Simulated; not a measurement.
# The 1T-NiSe2 bilayer (AA) under a gate, part 3 of 3

How does the 1T-NiSe2 bilayer (AA) take up charge from its gate?

Plane-wave DFT, PBE-D3(BJ), built-in PAW.

So far. Step 8 (Gated layer, added electrons -1×10¹³ per cm², start …): Against the uncharged case this takes -0.70 V.

## Step 9: Gated layer, added electrons -3×10¹³ per cm², start atoms

Contents of input.yaml:

```yaml
crystal:
  lattice:
    - [3.5275727638, 0.0, 0.0]
    - [-1.7637863819, 3.0549676271, 0.0]
    - [0.0, 0.0, 44.8808097531]
  atoms:
    - { symbol: Se, position: [0.6666666667, 0.3333333333, 0.4188872728] }
    - { symbol: Ni, position: [0.0, 0.0, 0.4468813011] }
    - { symbol: Se, position: [0.3333333333, 0.6666666667, 0.4740391839] }
    - { symbol: Se, position: [0.6666666667, 0.3333333333, 0.5259608161] }
    - { symbol: Ni, position: [0.0, 0.0, 0.5531186989] }
    - { symbol: Se, position: [0.3333333333, 0.6666666667, 0.5811127272] }
  periodic: [true, true, false]
  symmetry: { detect: true }
total_charge: 0.03233
kpoints:
  mp_grid: { grid: [48, 48, 1] }
hamiltonian:
  xc: pbe
  dispersion: d3bj
scf:
  occupations: { method: fermi_dirac, width: 0.02585 }
  convergence: { dr2_threshold: 1.0e-10 }
output:
  forces: true
  eigenvalues: true
  write_potential: true
  write_density: true
  volumetric_format: npy
external_charges:
  - { charge: 0, barrier: 10, axis: 3, height: 29.581, sigma: 0.25 }
  - { charge: -0.03233, axis: 3, height: 31.081, sigma: 0.5 }
```

Started as:

```bash
$ dft run input.yaml --threads 4 --pin off --max-ram 16384MiB --backend cpu --events-out ev --progress --plain --runs-dir out
```

Numbers of over 12 decimals in the logs are rounded to 6 here.

Log:

```text
[...]
Crystal: 6 atoms, lattice volume = 483.663 Å³
Basis set: ecut = 420 eV, 9431 PW (Γ), exchange–correlation on 48×48×600 points (8 copies of the dense FFT grid, shifted against one another)
Bands: 60, of which v1, the nominal top of the filled ones, is band 50 counted from 1 (49 counted from 0)
Symmetry: 6 space group operations
k-points: 217 of 2304 (time reversal used)
[...]
--- Band table (eV; the first three rows and the last of 217) ---
  k-point 0: bands = [... 46 lower, -6.4378, -6.0746, -6.0746, -5.3440, -4.7515, -4.7515, -4.3933, -4.3933, ... 6 higher]
  k-point 1: bands = [... 46 lower, -6.4457, -6.1027, -6.0800, -5.3230, -4.7813, -4.7560, -4.4187, -4.3942, ... 6 higher]
  k-point 2: bands = [... 46 lower, -6.4693, -6.1854, -6.0965, -5.2761, -4.8606, -4.7692, -4.4924, -4.3967, ... 6 higher]
  k-point 216: bands = [... 46 lower, -7.8527, -7.8515, -7.6164, -7.6038, -6.0330, -6.0240, -4.7622, -4.7538, ... 6 higher]
[key lines of the parts left out:]
SCF converged after 18 iterations
Free energy (F): -33559.110559 eV
Fermi energy:    -6.055340 eV
```

The job ended after 7.1 min (4 threads of Arm Neoverse V1, shared host; peak memory 3.7 GiB; 28 min of CPU time).

Against the uncharged case this takes -2.10 V.

## Step 10: Gated layer, added electrons -6×10¹³ per cm²

input.yaml, the sections that differ from step 9:

```yaml
total_charge: 0.06466
kpoints:
  mp_grid: { grid: [48, 48, 1] }
  band_path:
    path: [[0, 0, 0], [0.5, 0, 0], [0.33333333, 0.33333333, 0], [0, 0, 0]]
    npoints: 16
output:
  forces: true
  eigenvalues: true
  dos: { projected: true, e_range: [-3, 3], de: 0.01 }
  write_potential: true
  write_density: true
  volumetric_format: npy
  elf: true
external_charges:
  - { charge: 0, barrier: 10, axis: 3, height: 29.581, sigma: 0.25 }
  - { charge: -0.06466, axis: 3, height: 31.081, sigma: 0.5 }
# crystal, hamiltonian, scf: as in step 9
```

Log:

```text
[...]
Crystal: 6 atoms, lattice volume = 483.663 Å³
Basis set: ecut = 420 eV, 9431 PW (Γ), exchange–correlation on 48×48×600 points (8 copies of the dense FFT grid, shifted against one another)
Bands: 60, of which v1, the nominal top of the filled ones, is band 50 counted from 1 (49 counted from 0)
Symmetry: 6 space group operations
k-points: 217 of 2304 (time reversal used)
[...]
--- Band table (eV; the first three rows and the last of 217) ---
  k-point 0: bands = [... 46 lower, -7.4972, -7.1317, -7.1317, -6.3875, -5.8099, -5.8099, -5.4515, -5.4515, ... 6 higher]
  k-point 1: bands = [... 46 lower, -7.5051, -7.1596, -7.1371, -6.3673, -5.8395, -5.8144, -5.4769, -5.4524, ... 6 higher]
  k-point 2: bands = [... 46 lower, -7.5287, -7.2413, -7.1537, -6.3221, -5.9185, -5.8274, -5.5504, -5.4548, ... 6 higher]
  k-point 216: bands = [... 46 lower, -8.9158, -8.9130, -8.6802, -8.6540, -7.0907, -7.0721, -5.8169, -5.8003, ... 6 higher]
[key lines of the parts left out:]
SCF converged after 16 iterations
Free energy (F): -33558.854495 eV
Fermi energy:    -7.119352 eV
```

The job ended after 6.6 min (4 threads; peak memory 3.8 GiB; 26 min of CPU time).

Against the uncharged case this takes -4.23 V.

## Step 11: Gated layer, added electrons -10×10¹³ per cm²

input.yaml: that of step 10 with these lines changed.

```diff
@@ -14,3 +14,3 @@
   symmetry: { detect: true }
-total_charge: 0.06466
+total_charge: 0.107766
 kpoints:
@@ -36,2 +36,2 @@
   - { charge: 0, barrier: 10, axis: 3, height: 29.581, sigma: 0.25 }
-  - { charge: -0.06466, axis: 3, height: 31.081, sigma: 0.5 }
+  - { charge: -0.107766, axis: 3, height: 31.081, sigma: 0.5 }
```

Log:

```text
[...]
Crystal: 6 atoms, lattice volume = 483.663 Å³
Basis set: ecut = 420 eV, 9431 PW (Γ), exchange–correlation on 48×48×600 points (8 copies of the dense FFT grid, shifted against one another)
Bands: 60, of which v1, the nominal top of the filled ones, is band 50 counted from 1 (49 counted from 0)
Symmetry: 6 space group operations
k-points: 217 of 2304 (time reversal used)
[...]
--- Band table (eV; the first three rows and the last of 217) ---
  k-point 0: bands = [... 46 lower, -8.9290, -8.5595, -8.5595, -7.7985, -7.2401, -7.2401, -6.8801, -6.8801, ... 6 higher]
  k-point 1: bands = [... 46 lower, -8.9370, -8.5870, -8.5650, -7.7791, -7.2697, -7.2446, -6.9054, -6.8810, ... 6 higher]
  k-point 2: bands = [... 46 lower, -8.9607, -8.6673, -8.5816, -7.7363, -7.3481, -7.2575, -6.9787, -6.8834, ... 6 higher]
  k-point 216: bands = [... 46 lower, -10.3521, -10.3469, -10.1164, -10.0714, -8.5196, -8.4883, -7.2413, -7.2140, ... 6 higher]
[key lines of the parts left out:]
SCF converged after 19 iterations
Free energy (F): -33558.412858 eV
Fermi energy:    -8.556439 eV
```

Run time: 8.9 min. Hardware: 4 threads; peak memory 3.8 GiB; 36 min of CPU time.

Against the uncharged case this takes -7.11 V.

## Step 12: The series together

This step: plane-wave DFT, PBE-D3(BJ), built-in PAW; charging by gates.

The potential behind each gate is read from every run and counted from the uncharged case.

Voltage on the gate against the layer's Fermi level, from the uncharged case. The gate voltage by added electrons:

```csv
added electrons (10¹³ per cm²),gate voltage (V)
-10.00,-7.11
-6.00,-4.23
-3.00,-2.10
-1.00,-0.697
0.00,0
1.00,0.694
3.00,2.07
6.00,4.09
10.00,6.71
```

Charge step over voltage step between neighbouring densities. Total capacitance against added electrons:

```csv
added electrons (10¹³ per cm²),total capacitance (µF/cm²)
-8.00,2.23
-4.50,2.26
-2.00,2.28
-0.50,2.30
0.50,2.31
2.00,2.33
4.50,2.37
8.00,2.45
```

Work function of the face away from the gate. Work function of the far face against added electrons:

```csv
added electrons (1e13 /cm²),work function of the far face (eV)
-10.00,5.02
-6.00,5.02
-3.00,5.02
-1.00,5.03
0.00,5.03
1.00,5.03
3.00,5.03
6.00,5.04
10.00,5.04
```

By hand: 10¹³ electrons per cm² are 0.001 e/Å², which by Gauss's law end a field of 0.181 V/Å. At 10×10¹³ holes per cm² the field towards a gate is 1.810 V/Å, which over the 5 Å from the outer atoms would drop 9.05 V; the run needs 7.11 V.

## Step 13: The same run with other settings: basis.xc_grid = 3

This step: plane-wave DFT, PBE-D3(BJ), built-in PAW.

A run with a changed input: it repeats the earlier run at 1 × 10¹³ added electrons per cm² with basis.xc_grid to 3.

input.yaml, the sections that differ from step 11:

```yaml
total_charge: -0.010777
kpoints:
  mp_grid: { grid: [48, 48, 1] }
output:
  forces: true
  eigenvalues: true
  write_potential: true
  write_density: true
  volumetric_format: npy
external_charges:
  - { charge: 0, barrier: 10, axis: 3, height: 29.581, sigma: 0.25 }
  - { charge: 0.010777, axis: 3, height: 31.081, sigma: 0.5 }
basis:
  xc_grid: 3
# crystal, hamiltonian, scf: as in step 11
```

Log:

```text
[...]
Crystal: 6 atoms, lattice volume = 483.663 Å³
Basis set: ecut = 420 eV, 9431 PW (Γ), exchange–correlation on 72×72×900 points (27 copies of the dense FFT grid, shifted against one another)
Bands: 61, of which v1, the nominal top of the filled ones, is band 50 counted from 1 (49 counted from 0)
Symmetry: 6 space group operations
k-points: 217 of 2304 (time reversal used)
[...]
SCF iter   1: F=—  HF=-33561.580763 eV  |F-HF|=—  |Δ(HF+E_count)|=         —  Δρ=6.16e-2  dr2=1.97e1  ethr=3.10e-3  ⟨swp⟩=17.9  Hψ=90862  notcnv=0  defer=15
[...]
SCF iter  16: F=-33559.353365 eV  HF=-33559.353365 eV  |F-HF|=1.16e-10  |Δ(HF+E_count)|=  8.80e-10  Δρ=1.58e-8  dr2=1.05e-12  ethr=1.00e-12  ⟨swp⟩=8.9  Hψ=76462  notcnv=0
SCF 1 converged in 16 iterations: F = -33559.353365 eV  dr2 = 1.05e-12
[...]
SCF converged after 16 iterations
[...]
Free energy (F): -33559.353365 eV
[...]
Internal energy: -33559.346976 eV  (E = F + TS)
E sigma→0 (E₀):  -33559.350171 eV
Entropy (-TS):   -0.006389 eV (-1.065 meV/atom)
Fermi energy:    -4.659355 eV
[...]
--- Forces (eV/Å), atoms and charges each counted from 1 ---
  atom   1  Se     0.00000000     0.00000000     0.00498937
  atom   2  Ni    -0.00000000     0.00000000     0.00875406
  atom   3  Se     0.00000000     0.00000000    -0.01338649
  atom   4  Se     0.00000000     0.00000000     0.00671829
  atom   5  Ni     0.00000000    -0.00000000    -0.00848186
  atom   6  Se     0.00000000     0.00000000    -0.00712191
  external charge   1     0.00000000     0.00000000     0.00950314
  external charge   2     0.00000000     0.00000000    -0.00097460
  max |Σ_I F_I| component, the external charges' with the atoms': 7.49e-9 eV/Å
--- Band table (eV; the first three rows and the last of 217) ---
  k-point 0: bands = [... 46 lower, -5.0488, -4.6875, -4.6875, -3.9768, -3.3635, -3.3635, -3.0042, -3.0042, ... 7 higher]
  k-point 1: bands = [... 46 lower, -5.0567, -4.7159, -4.6929, -3.9548, -3.3934, -3.3681, -3.0297, -3.0051, ... 7 higher]
  k-point 2: bands = [... 46 lower, -5.0801, -4.7997, -4.7094, -3.9053, -3.4733, -3.3813, -3.1036, -3.0076, ... 7 higher]
  k-point 216: bands = [... 46 lower, -6.4588, -6.4585, -6.2246, -6.2201, -4.6493, -4.6458, -3.3808, -3.3782, ... 7 higher]
```

Elapsed: 6.5 min, on 4 threads; peak memory 4 GiB; 26 min of CPU time.

Numbers from this step:

| Item | Value |
| --- | --- |
| energy at zero smearing | -33559.3502 eV |
| potential beyond the upper barrier and gate, less the barrier, from the Fermi level | 4.290 eV |

```csv
quantity,this run,earlier run,difference
"potential beyond the upper barrier and gate, less the barrier, from the Fermi level (eV)",4.290,4.290,0
```

Nothing in the table moves by 0.01 in its unit.

## Step 14: The same run with other settings

An input spoilt on purpose, to show how the run answers: it repeats the earlier run at 1 × 10¹³ added electrons per cm² with crystal.atoms[0].symbol from Se to se, and scf.max_iter set to 50.

input.yaml: that of step 13 with these lines changed.

```diff
@@ -6,3 +6,3 @@
   atoms:
-    - { symbol: Se, position: [0.6666666667, 0.3333333333, 0.4188872728] }
+    - { symbol: se, position: [0.6666666667, 0.3333333333, 0.4188872728] }
     - { symbol: Ni, position: [0.0, 0.0, 0.4468813011] }
@@ -23,2 +23,3 @@
   convergence: { dr2_threshold: 1.0e-10 }
+  max_iter: 50
 output:
@@ -32,3 +33 @@
   - { charge: 0.010777, axis: 3, height: 31.081, sigma: 0.5 }
-basis:
-  xc_grid: 3
```

Log:

```text
Error: YAML parse error: error: line 7 column 17: `se` is not an element symbol (H … Og, case-exact)
 --> <input>:7:17
  |
5 |     - [0.0, 0.0, 44.8808097531]
6 |   atoms:
7 |     - { symbol: se, position: [0.6666666667, 0.3333333333, 0.4188872728] }
  |                 ^ `se` is not an element symbol (H … Og, case-exact)
8 |     - { symbol: Ni, position: [0.0, 0.0, 0.4468813011] }
9 |     - { symbol: Se, position: [0.3333333333, 0.6666666667, 0.4740391839] }
  |
```

It took 0.02 s on 4 threads; peak memory 0.02 GiB.

The input was rejected at the start.

The program's message: “Error: YAML parse error: error: line 7 column 17: `se` is not an element symbol (H … Og, case-exact)”

The fault put into the input: an unknown element.

## Step 15: Results

```yaml
gap_with_uncharged_gates: none
gate_voltage_at_10x1e13_holes_per_cm2: -7.11 V
gate_voltage_at_10x1e13_electrons_per_cm2: +6.71 V
total_capacitance_near_8x1e13_holes_per_cm2: 2.23 µF/cm²
```

What this shows: Putting 10×10¹³ holes per cm² on the layer takes -7.11 V on the gate; how far the Fermi level moves against the bands is taken for single layers without spin and with an even electron count alone. Plates 5 Å apart would give 1.77 µF/cm² in vacuum; the computed total runs from 2.2 to 2.45 µF/cm². A value over that of the plates means that the screening charge has its centre outside the outer atoms; a low density of states works the other way. Few carriers sample few k-points, so the slopes at the lowest densities depend on the mesh and on the temperature. The gates are charged sheets behind model barriers, not atoms. The main runs have no spin polarisation; a magnetic state could lie lower and would change these results. Spin-orbit coupling is left out. After relaxation neighbouring layers come as close as 2.3 Å along the normal, so they are bonded in part and no longer a van der Waals stack.

[Logs are printed without paths, hosts, clocks, repeated set-up lines and the standing remarks that a program may print on its own settings, such as how far it seeks lower states.]

[Hosts, paths, dates, database ids (printed as entryN), source tags and the programs' standing remarks are cut or masked in the printed files.]

[Maps of the electrostatic potential energy from the program leave out the sawtooth potential of an applied field or a dipole correction, so their vacuum need not be flat; planar profiles and work functions include it.]
